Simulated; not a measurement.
# 5-layer 1T-TiSe2 (AA) in a perpendicular field, part 2 of 3

Aim: how the 5-layer 1T-TiSe2 (AA) screens a field along its normal, and what the field does to its bands. A positive field points along +c.

Plane-wave DFT, PBE-D3(BJ), built-in PAW.

So far. Step 2 (Relaxation): The lattice constant a goes from 3.540 to 3.480 Å.

## Step 3: Atoms held, field 0, start network

A sawtooth potential applies the field, turning back in the middle of the vacuum. With the dipole correction the typed value is the field outside the slab. The induced dipole is small, so the SCF threshold is tight.

The cell differs from the one that the last finished run ended in (c 89.825 → 44.689 Å).

File input.yaml:

```yaml
crystal:
  lattice:
    - [3.4802078689, 0.0, 0.0]
    - [-1.7401039344, 3.0139484249, 0.0]
    - [0.0, 0.0, 44.6887233564]
  atoms:
    - { symbol: Se, position: [0.6666666667, 0.3333333333, 0.2013930881] }
    - { symbol: Ti, position: [0.0, 0.0, 0.2365393333] }
    - { symbol: Se, position: [0.3333333333, 0.6666666667, 0.2712831438] }
    - { symbol: Se, position: [0.6666666667, 0.3333333333, 0.3337043534] }
    - { symbol: Ti, position: [0.0, 0.0, 0.3684858924] }
    - { symbol: Se, position: [0.3333333333, 0.6666666667, 0.4032961538] }
    - { symbol: Se, position: [0.6666666667, 0.3333333333, 0.4652127208] }
    - { symbol: Ti, position: [0.0, 0.0, 0.5] }
    - { symbol: Se, position: [0.3333333333, 0.6666666667, 0.5347872792] }
    - { symbol: Se, position: [0.6666666667, 0.3333333333, 0.5967038462] }
    - { symbol: Ti, position: [0.0, 0.0, 0.6315141076] }
    - { symbol: Se, position: [0.3333333333, 0.6666666667, 0.6662956466] }
    - { symbol: Se, position: [0.6666666667, 0.3333333333, 0.7287168562] }
    - { symbol: Ti, position: [0.0, 0.0, 0.7634606667] }
    - { symbol: Se, position: [0.3333333333, 0.6666666667, 0.7986069119] }
kpoints:
  mp_grid: { grid: [18, 18, 1] }
  band_path:
    path: [[0, 0, 0], [0.5, 0, 0], [0.33333333, 0.33333333, 0], [0, 0, 0]]
    npoints: 16
hamiltonian:
  xc: pbe
  dispersion: d3bj
scf:
  occupations: { method: fermi_dirac, width: 0.02585 }
  convergence: { dr2_threshold: 1.0e-10 }
efield:
  axis: 3
  dipole_correction: true
  ramp_position: 0.97
  ramp_width: 0.06
  amplitude: 0
output:
  dos: { projected: true, e_range: [-6, 5] }
  bader: true
  write_potential: true
  write_density: true
  volumetric_format: npy
  elf: true
```

Run with:

```
> dft run input.yaml --threads 8 --pin off --max-ram 12288MiB --backend cpu --events-out ev --progress --plain --runs-dir out
```

Numbers of over 12 decimals in the logs are rounded to 6 here.

Log:

```text
[...]
Crystal: 15 atoms, lattice volume = 468.747 Å³
Basis set: ecut = 420 eV, 9131 PW (Γ)
Bands: 132, of which v1, the nominal top of the filled ones, is band 110 counted from 1 (109 counted from 0)
Symmetry: 6 space group operations
k-points: 37 of 324 (time reversal used)
[...]
SCF iter   1: F=—  HF=-67211.948568 eV  |F-HF|=—  |Δ(HF+E_count)|=         —  Δρ=2.74e-3  dr2=2.94e-1  ethr=1.77e-3  p=0.000 e·Å  D=2.20e-13 V/Å  ΔV_dip=-0.00 eV  dr2_dipole=8.87e-7  V_vac-E_F(+/−)=5.29/5.29 eV  ⟨swp⟩=6.5  Hψ=18542  notcnv=0  defer=74
efield: sawtooth ramp at fractional position 0.9700 (set: `efield.ramp_position`, or a place that a band, a saddle search or an elastic batch's reference lends), width 0.0600; the density the first Hamiltonian is built on has a dipole p = 0.000 e·Å; the dipole correction subtracts the counter field D = 2.20e-13 V/Å, which shifts the + side's vacuum level by -0.00 eV against the − side's; the planar-averaged density in the ramp window peaks in size at 2.2e-5 e/Å³
[...]
SCF iter   2: F=—  HF=-67211.957832 eV  |F-HF|=—  |Δ(HF+E_count)|=   9.26e-3  Δρ=3.61e-3  dr2=1.73e-1  ethr=1.34e-4  p=0.000 e·Å  D=1.71e-5 V/Å  ΔV_dip=-0.00 eV  dr2_dipole=5.57e-6  V_vac-E_F(+/−)=5.42/5.42 eV  ⟨swp⟩=2.0  Hψ=6726  notcnv=0  defer=355
[...]
SCF iter  10: F=-67211.941507 eV  HF=-67211.941507 eV  |F-HF|=4.51e-10  |Δ(HF+E_count)|=  2.18e-10  Δρ=7.57e-8  dr2=6.84e-11  ethr=1.00e-12  p=0.000 e·Å  D=7.69e-9 V/Å  ΔV_dip=-0.00 eV  dr2_dipole=1.81e-13  V_vac-E_F(+/−)=5.31/5.31 eV  ⟨swp⟩=9.4  Hψ=17105  notcnv=0
SCF 1 converged in 10 iterations: F = -67211.941507 eV  dr2 = 6.84e-11
[...]
NSCF: frozen V_eff on 49 k-points
efield: sawtooth ramp at fractional position 0.9700 (kept from the solve that this one continues, or follows in the run), width 0.0600; the density the first Hamiltonian is built on has a dipole p = 0.000 e·Å; the dipole correction subtracts the counter field D = 7.69e-9 V/Å, which shifts the + side's vacuum level by -0.00 eV against the − side's; the planar-averaged density in the ramp window peaks in size at 7.0e-6 e/Å³
[...]
SCF converged after 10 iterations
Free energy (F): -67211.941507 eV
[...]
Internal energy: -67211.929758 eV  (E = F + TS)
E sigma→0 (E₀):  -67211.935632 eV
Entropy (-TS):   -0.011749 eV (-0.783 meV/atom)
Fermi energy:    5.067893 eV
Dipole field:    D = 0.000000 V/Å  (p = 0.000001 e·Å, saw-weighted, corrected)
Work function:   Φ+ = 5.3107 eV   Φ− = 5.3107 eV
Levels:          The Fermi level and band energies are counted from a zero that moves with the ramp; work functions are not
[...]
--- Band table (eV; the first three rows and the last of 37) ---
  k-point 0: bands = [... 106 lower, 5.5739, 5.5739, 5.5858, 5.5858, 5.5913, 5.5913, 5.5939, 5.5939, ... 18 higher]
  k-point 1: bands = [... 106 lower, 5.1514, 5.2186, 5.2667, 5.2863, 5.6474, 5.7180, 5.7283, 5.7419, ... 18 higher]
  k-point 2: bands = [... 106 lower, 4.8628, 4.9200, 4.9461, 5.0235, 5.5952, 5.6754, 5.7089, 5.7135, ... 18 higher]
  k-point 36: bands = [... 106 lower, 2.8461, 2.8461, 2.9327, 2.9327, 6.3233, 6.3250, 6.3309, 6.3447, ... 18 higher]
--- Bader charges: 15 sites ---
  site symbol  charge [e]  shift [e]
     0     Se     -0.7869     0.0001
     1     Ti      1.5720     0.0001
     2     Se     -0.7842     0.0000
     3     Se     -0.7825     0.0000
     4     Ti      1.5623     0.0000
     5     Se     -0.7806     0.0000
     6     Se     -0.7808     0.0000
     7     Ti      1.5615     0.0000
     8     Se     -0.7808     0.0000
     9     Se     -0.7806     0.0000
    10     Ti      1.5624     0.0000
    11     Se     -0.7825     0.0000
    12     Se     -0.7842     0.0000
    13     Ti      1.5720     0.0001
    14     Se     -0.7869     0.0001
  estimated error of the sums over rays = 7.0e-4 e
```

Run time: 92 s. Hardware: 8 threads of Arm Neoverse V2, shared host; peak memory 4.5 GiB; 12 min of CPU time.

This step gave:

```yaml
energy_at_zero_smearing: -67211.9356 eV
work_function_upper_face: 5.311 eV
dipole_along_the_normal: 9.88e-7 e·Å
```

Running mean over a fixed 2.5 Å (it still follows the layers) of the planar mean; the ramp of the sawtooth is left out. Electron's electrostatic potential energy less the Fermi level against z:

```csv
z (Å),electron's electrostatic potential energy less the Fermi level (eV)
4,5.31
5,5.31
6,5.28
7,4.59
8,1.33
9,-2.78
10,-6.03
11,-6.20
12,-3.61
13,-0.195
14,-0.135
15,-3.42
16,-6.21
17,-6.16
18,-3.12
19,-0.142
20,-0.369
21,-4.00
22,-6.28
23,-6.03
24,-2.56
25,-0.0546
26,-0.617
27,-4.54
28,-6.34
29,-5.86
30,-2.04
31,0.0657
32,-0.856
33,-4.96
34,-6.31
35,-5.56
36,-1.38
37,2.47
38,5.04
39,5.30
40,5.31
41,5.31
```

The density of states has structure finer than the step of the table below, so its rows give means over 0.2 eV, whole bins alone (the curve runs from -6 to 1.99 eV). Peaks (eV: height): -4.21: 21.4, -4.07: 21.3, -2.75: 24.2, -2.58: 30.1, -2.20: 37.6, 1.50: 58.9, 1.75: 35.1.

The density of states by energy, zero at the Fermi level; means over each step:

| energy (eV) | density of states (states/eV a cell) |
| --- | --- |
| -5.8 | 0 |
| -5.6 | 0.120 |
| -5.4 | 1.71 |
| -5.2 | 5.64 |
| -5.0 | 6.55 |
| -4.8 | 9.18 |
| -4.6 | 16.2 |
| -4.4 | 14.3 |
| -4.2 | 10.5 |
| -4.0 | 12.4 |
| -3.8 | 9.01 |
| -3.6 | 7.30 |
| -3.4 | 7.87 |
| -3.2 | 9.82 |
| -3.0 | 14.0 |
| -2.8 | 17.5 |
| -2.6 | 21.2 |
| -2.4 | 19.8 |
| -2.2 | 26.4 |
| -2.0 | 15.7 |
| -1.8 | 12.4 |
| -1.6 | 13.1 |
| -1.4 | 11.9 |
| -1.2 | 11.6 |
| -1.0 | 8.94 |
| -0.8 | 5.64 |
| -0.6 | 4.34 |
| -0.4 | 2.93 |
| -0.2 | 2.64 |
| 0.0 | 4.57 |
| 0.2 | 7.14 |
| 0.4 | 9.26 |
| 0.6 | 15.8 |
| 0.8 | 9.01 |
| 1.0 | 6.46 |
| 1.2 | 12.0 |
| 1.4 | 26.8 |
| 1.6 | 25.9 |
| 1.8 | 28.1 |

Projected DOS per atom over height of the atomic layer and energy from the Fermi level. Layers: Se Ti Se Se Ti Se Se Ti Se Se Ti Se Se Ti Se from below.

Values in states/eV, 22 rows by 15 columns, each cell a mean:
```
0.34 3.62 0.26 0.34 3.57 0.34 0.34 3.57 0.34 0.34 3.57 0.34 0.26 3.62 0.34
0.59 4.50 0.54 0.48 4.30 0.48 0.48 4.28 0.48 0.48 4.30 0.48 0.54 4.50 0.59
0.24 1.24 0.23 0.24 1.35 0.25 0.24 1.35 0.24 0.25 1.35 0.24 0.23 1.24 0.24
0.20 1.93 0.22 0.21 1.95 0.21 0.21 1.96 0.21 0.21 1.95 0.21 0.22 1.93 0.20
0.18 1.45 0.17 0.18 1.50 0.18 0.18 1.49 0.18 0.18 1.50 0.18 0.17 1.45 0.18
0.15 0.62 0.13 0.17 0.59 0.17 0.18 0.57 0.18 0.17 0.59 0.17 0.13 0.62 0.15
0.19 0.19 0.16 0.21 0.17 0.21 0.20 0.19 0.20 0.21 0.17 0.21 0.16 0.19 0.19
0.43 0.26 0.38 0.38 0.27 0.38 0.35 0.28 0.35 0.38 0.27 0.38 0.38 0.26 0.43
0.94 0.36 0.85 0.72 0.40 0.72 0.78 0.38 0.78 0.72 0.40 0.72 0.85 0.36 0.94
1.07 0.42 0.95 1.02 0.46 1.03 0.96 0.47 0.96 1.03 0.46 1.02 0.95 0.42 1.07
1.13 0.55 0.96 0.91 0.60 0.91 0.97 0.58 0.97 0.91 0.60 0.91 0.96 0.55 1.13
1.58 1.65 1.51 1.44 1.52 1.48 1.44 1.56 1.44 1.48 1.52 1.44 1.51 1.65 1.58
1.45 1.24 1.31 1.40 1.29 1.36 1.36 1.27 1.36 1.36 1.29 1.40 1.31 1.24 1.45
0.95 0.73 1.19 1.19 0.78 1.15 1.18 0.78 1.18 1.15 0.78 1.19 1.19 0.73 0.95
0.70 0.40 0.57 0.74 0.43 0.78 0.77 0.43 0.77 0.78 0.43 0.74 0.57 0.40 0.70
0.98 0.43 0.49 0.55 0.30 0.48 0.49 0.28 0.49 0.48 0.30 0.55 0.49 0.43 0.98
1.22 0.46 0.87 0.63 0.29 0.66 0.61 0.29 0.61 0.66 0.29 0.63 0.87 0.46 1.22
0.90 0.52 1.30 1.25 0.53 1.25 1.21 0.52 1.21 1.25 0.53 1.25 1.30 0.52 0.90
0.37 0.41 1.02 1.03 0.51 1.05 1.13 0.54 1.13 1.05 0.51 1.03 1.02 0.41 0.37
0.24 0.28 0.56 0.51 0.33 0.52 0.48 0.31 0.48 0.52 0.33 0.51 0.56 0.28 0.24
0.01 0.01 0.03 0.12 0.09 0.14 0.16 0.10 0.16 0.14 0.09 0.12 0.03 0.01 0.01
0.00 0.00 0.00 0.00 0.00 0.00 0.00 0.00 0.00 0.00 0.00 0.00 0.00 0.00 0.00
```
Columns: height of the atomic layer (Å) from 9 to 35.7 (not evenly spaced); rows upwards: energy from the Fermi level (eV) from -5.96 to 1.96.

The electronic bands at the labelled points (eV, zero at the Fermi level):

```
  point  band 107  band 108  band 109  band 110  band 111  band 112  band 113  band 114
      Γ      0.51      0.51      0.52      0.52      0.52      0.52      0.53      0.53
halfway     -0.84     -0.78     -0.74     -0.59      0.20      0.26      0.33      0.37
      M     -1.19     -1.04     -0.93     -0.86     -0.21     -0.12     -0.04      0.02
halfway     -2.06     -1.99     -1.80     -1.64      0.54      0.63      0.74      0.84
      K     -2.22     -2.22     -2.14     -2.14      1.26      1.26      1.26      1.28
halfway     -1.27     -1.10     -0.97     -0.89      0.60      0.64      0.69      0.75
      Γ      0.51      0.51      0.52      0.52      0.52      0.52      0.53      0.53
```

Electrostatic potential energy in the ca plane at fractional y = 0.000, with atoms of Ti within 0.2 Å of it. With pseudopotentials it is smooth inside the atoms' cores, unlike the true potential.

Ten even steps from '0' (-32 eV) to '9' (10 eV), each cell a mean:
```
99999999999999999999974000268999999998400016
99999999999999999999986312578999999998631257
99999999999999999998888767888899999888876778
99999999999999999987778888887789998877888888
99999999999999999987678999887789998767889988
99999999999999999998888888888889999888888888
99999999999999999999887545788999999988754468
99999999999999999999985100378999999998510037
99999999999999999999973000168999999997300016
```
Columns run along c (16.0 Å, from fractional 0.04 to 0.40 of the cell; values clipped at the 3rd and 97th percentile), rows up along a (3.5 Å). Atoms in or near the plane, at fractional coordinates: Ti at (0.24, 0.00), Ti at (0.37, 0.00).

ELF in the ca plane at fractional y = 0.000, with atoms of Ti within 0.2 Å of it. It is the smooth field of the valence electrons, not physical close to the nuclei.

Values, 5 rows by 16 columns, each cell a mean:
```
0.00 0.00 0.00 0.00 0.00 0.01 0.10 0.22 0.39 0.38 0.22 0.07 0.10 0.21 0.44 0.34
0.00 0.00 0.00 0.00 0.00 0.09 0.47 0.65 0.29 0.31 0.65 0.28 0.39 0.63 0.23 0.38
0.00 0.00 0.00 0.00 0.01 0.18 0.64 0.73 0.45 0.47 0.73 0.38 0.50 0.72 0.38 0.55
0.00 0.00 0.00 0.00 0.00 0.06 0.36 0.56 0.28 0.28 0.56 0.22 0.31 0.53 0.25 0.32
0.00 0.00 0.00 0.00 0.00 0.01 0.06 0.14 0.38 0.37 0.14 0.04 0.07 0.14 0.40 0.34
```
Columns run along c (16.0 Å, from fractional 0.04 to 0.40 of the cell), rows up along a (3.5 Å). Atoms in or near the plane, at fractional coordinates: Ti at (0.24, 0.00), Ti at (0.37, 0.00).

Valence density in the ca plane at fractional y = 0.000, with atoms of Ti within 0.2 Å of it. It is the smooth field of the valence electrons, not physical close to the nuclei.

Ten steps, logarithmic in the rise over the least value, from '0' (0.00 × 1e0 e/Å³) to '9' (9.66 × 1e0 e/Å³), each cell a mean:
```
00000000000000000001125899631100000112489963
00000000000000000011223566422210001122356642
00000000000000000112332222233221111233222223
00000000000000000123333222233321112333322223
00000000000000000123333222233332112333322223
00000000000000000123332222233321112233222223
00000000000000000012223344322211001222234432
00000000000000000001124788522110000112478852
00000000000000000001125899731100000112589973
```
Columns run along c (16.0 Å, from fractional 0.04 to 0.40 of the cell), rows up along a (3.5 Å). Atoms in or near the plane, at fractional coordinates: Ti at (0.24, 0.00), Ti at (0.37, 0.00).

The work function of the upper face is 5.31 eV.

## Step 4: Single point, field 0.03 V/Å

input.yaml, as its differences from that of step 3:

```diff
@@ -37,6 +37,4 @@
   ramp_width: 0.06
-  amplitude: 0
+  amplitude: 0.03
 output:
-  dos: { projected: true, e_range: [-6, 5] }
-  bader: true
   write_potential: true
@@ -44,2 +42 @@
   volumetric_format: npy
-  elf: true
```

Log:

```text
[...]
Crystal: 15 atoms, lattice volume = 468.747 Å³
Basis set: ecut = 420 eV, 9131 PW (Γ)
Bands: 132, of which v1, the nominal top of the filled ones, is band 110 counted from 1 (109 counted from 0)
Symmetry: 6 space group operations
k-points: 37 of 324 (time reversal used)
[...]
k-point 0: bands = [... 106 lower, 5.5739, 5.5739, 5.5858, 5.5858, 5.5910, 5.5910, 5.5942, 5.5942, ... 18 higher]
  k-point 1: bands = [... 106 lower, 5.1514, 5.2186, 5.2667, 5.2863, 5.6474, 5.7180, 5.7283, 5.7417, ... 18 higher]
  k-point 2: bands = [... 106 lower, 4.8628, 4.9200, 4.9461, 5.0235, 5.5952, 5.6753, 5.7089, 5.7132, ... 18 higher]
  k-point 36: bands = [... 106 lower, 2.8450, 2.8471, 2.9321, 2.9332, 6.3233, 6.3250, 6.3308, 6.3437, ... 18 higher]
[key lines of the parts left out:]
SCF converged after 12 iterations
Free energy (F): -67211.942259 eV
Fermi energy:    5.067874 eV
Dipole field:    D = 0.019357 V/Å  (p = 0.050143 e·Å, saw-weighted, corrected)
```

Run time: 84 s. Hardware: 8 threads; peak memory 3.9 GiB; 11 min of CPU time.

The dipole is 0.0501 e·Å.

## Step 5: Single point, field -0.03 V/Å

input.yaml, as its differences from that of step 4:

```diff
@@ -37,3 +37,3 @@
   ramp_width: 0.06
-  amplitude: 0.03
+  amplitude: -0.03
 output:
```

Log:

```text
[...]
Crystal: 15 atoms, lattice volume = 468.747 Å³
Basis set: ecut = 420 eV, 9131 PW (Γ)
Bands: 132, of which v1, the nominal top of the filled ones, is band 110 counted from 1 (109 counted from 0)
Symmetry: 6 space group operations
k-points: 37 of 324 (time reversal used)
[...]
k-point 0: bands = [... 106 lower, 5.5739, 5.5739, 5.5858, 5.5858, 5.5910, 5.5910, 5.5942, 5.5942, ... 18 higher]
  k-point 1: bands = [... 106 lower, 5.1514, 5.2186, 5.2667, 5.2863, 5.6474, 5.7180, 5.7283, 5.7417, ... 18 higher]
  k-point 2: bands = [... 106 lower, 4.8628, 4.9200, 4.9461, 5.0235, 5.5952, 5.6753, 5.7089, 5.7132, ... 18 higher]
  k-point 36: bands = [... 106 lower, 2.8450, 2.8471, 2.9321, 2.9332, 6.3233, 6.3250, 6.3308, 6.3437, ... 18 higher]
[key lines of the parts left out:]
SCF converged after 12 iterations
Free energy (F): -67211.942259 eV
Fermi energy:    5.067874 eV
Dipole field:    D = -0.019357 V/Å  (p = -0.050144 e·Å, saw-weighted, corrected)
```

Run time: 85 s. Hardware: 8 threads; peak memory 4 GiB.

The dipole is -0.0501 e·Å.

## Step 6: Atoms held, field 0.15 V/Å

input.yaml, as its differences from that of step 5:

```diff
@@ -37,3 +37,3 @@
   ramp_width: 0.06
-  amplitude: -0.03
+  amplitude: 0.15
 output:
```

Log:

```text
[...]
Crystal: 15 atoms, lattice volume = 468.747 Å³
Basis set: ecut = 420 eV, 9131 PW (Γ)
Bands: 132, of which v1, the nominal top of the filled ones, is band 110 counted from 1 (109 counted from 0)
Symmetry: 6 space group operations
k-points: 37 of 324 (time reversal used)
[...]
k-point 0: bands = [... 106 lower, 5.5733, 5.5733, 5.5846, 5.5846, 5.5881, 5.5881, 5.5964, 5.5964, ... 18 higher]
  k-point 1: bands = [... 106 lower, 5.1508, 5.2178, 5.2659, 5.2867, 5.6468, 5.7174, 5.7278, 5.7389, ... 18 higher]
  k-point 2: bands = [... 106 lower, 4.8621, 4.9194, 4.9463, 5.0231, 5.5946, 5.6747, 5.7078, 5.7111, ... 18 higher]
  k-point 36: bands = [... 106 lower, 2.8405, 2.8512, 2.9299, 2.9353, 6.3227, 6.3246, 6.3303, 6.3393, ... 18 higher]
[key lines of the parts left out:]
SCF converged after 13 iterations
Free energy (F): -67211.960311 eV
Fermi energy:    5.067363 eV
Dipole field:    D = 0.096787 V/Å  (p = 0.250722 e·Å, saw-weighted, corrected)
```

Run time: 88 s. Hardware: 8 threads; peak memory 3.9 GiB.

The dipole is 0.251 e·Å.

## Step 7: Atoms held, field 0.25 V/Å

input.yaml, as its differences from that of step 6:

```diff
@@ -37,3 +37,3 @@
   ramp_width: 0.06
-  amplitude: 0.15
+  amplitude: 0.25
 output:
```

Log:

```text
[...]
Crystal: 15 atoms, lattice volume = 468.747 Å³
Basis set: ecut = 420 eV, 9131 PW (Γ)
Bands: 132, of which v1, the nominal top of the filled ones, is band 110 counted from 1 (109 counted from 0)
Symmetry: 6 space group operations
k-points: 37 of 324 (time reversal used)
[...]
k-point 0: bands = [... 106 lower, 5.5722, 5.5722, 5.5819, 5.5819, 5.5860, 5.5860, 5.5963, 5.5963, ... 18 higher]
  k-point 1: bands = [... 106 lower, 5.1497, 5.2164, 5.2645, 5.2873, 5.6457, 5.7162, 5.7269, 5.7355, ... 18 higher]
  k-point 2: bands = [... 106 lower, 4.8607, 4.9182, 4.9466, 5.0223, 5.5934, 5.6735, 5.7057, 5.7095, ... 18 higher]
  k-point 36: bands = [... 106 lower, 2.8365, 2.8542, 2.9278, 2.9370, 6.3217, 6.3238, 6.3293, 6.3352, ... 18 higher]
[key lines of the parts left out:]
SCF converged after 13 iterations
Free energy (F): -67211.993741 eV
Fermi energy:    5.066411 eV
Dipole field:    D = 0.161317 V/Å  (p = 0.417886 e·Å, saw-weighted, corrected)
```

Run time: 87 s. Hardware: 8 threads; peak memory 3.9 GiB.

The dipole is 0.418 e·Å.

## Step 8: Atoms held, field -0.25 V/Å

input.yaml, as its differences from that of step 7:

```diff
@@ -37,4 +37,6 @@
   ramp_width: 0.06
-  amplitude: 0.25
+  amplitude: -0.25
 output:
+  dos: { projected: true, e_range: [-6, 5] }
+  bader: true
   write_potential: true
@@ -42 +44,2 @@
   volumetric_format: npy
+  elf: true
```

Log:

```text
[...]
Crystal: 15 atoms, lattice volume = 468.747 Å³
Basis set: ecut = 420 eV, 9131 PW (Γ)
Bands: 132, of which v1, the nominal top of the filled ones, is band 110 counted from 1 (109 counted from 0)
Symmetry: 6 space group operations
k-points: 37 of 324 (time reversal used)
[...]
1     Ti      1.5727     0.0001
     2     Se     -0.7840     0.0000
     3     Se     -0.7821     0.0000
     4     Ti      1.5624     0.0000
     5     Se     -0.7806     0.0000
     6     Se     -0.7808     0.0000
     7     Ti      1.5615     0.0000
[...]
11     Se     -0.7829     0.0000
    12     Se     -0.7845     0.0000
    13     Ti      1.5712     0.0001
    14     Se     -0.7999     0.0001
  estimated error of the sums over rays = 6.9e-4 e
[key lines of the parts left out:]
SCF converged after 13 iterations
Free energy (F): -67211.993741 eV
Fermi energy:    5.066411 eV
Dipole field:    D = -0.161317 V/Å  (p = -0.417886 e·Å, saw-weighted, corrected)
```

Elapsed: 1.7 min, on 8 threads; peak memory 4.5 GiB; 14 min of CPU time.

The dipole is -0.418 e·Å.

(Continued in part 3 of 3.)

[Logs are printed without paths, hosts, clocks, repeated set-up lines and the standing remarks that a program may print on its own settings, such as how far it seeks lower states.]

[Hosts, paths, dates, database ids (printed as entryN), source tags and the programs' standing remarks are cut or masked in the printed files.]

[Maps of the electrostatic potential energy from the program leave out the sawtooth potential of an applied field or a dipole correction, so their vacuum need not be flat; planar profiles and work functions include it.]

[The density of states shown here was stored with 400 of the rows of the run's finer table, so its peaks can read low, often by over a quarter, or be missed, and its means over a window can be off by a tenth or more.]
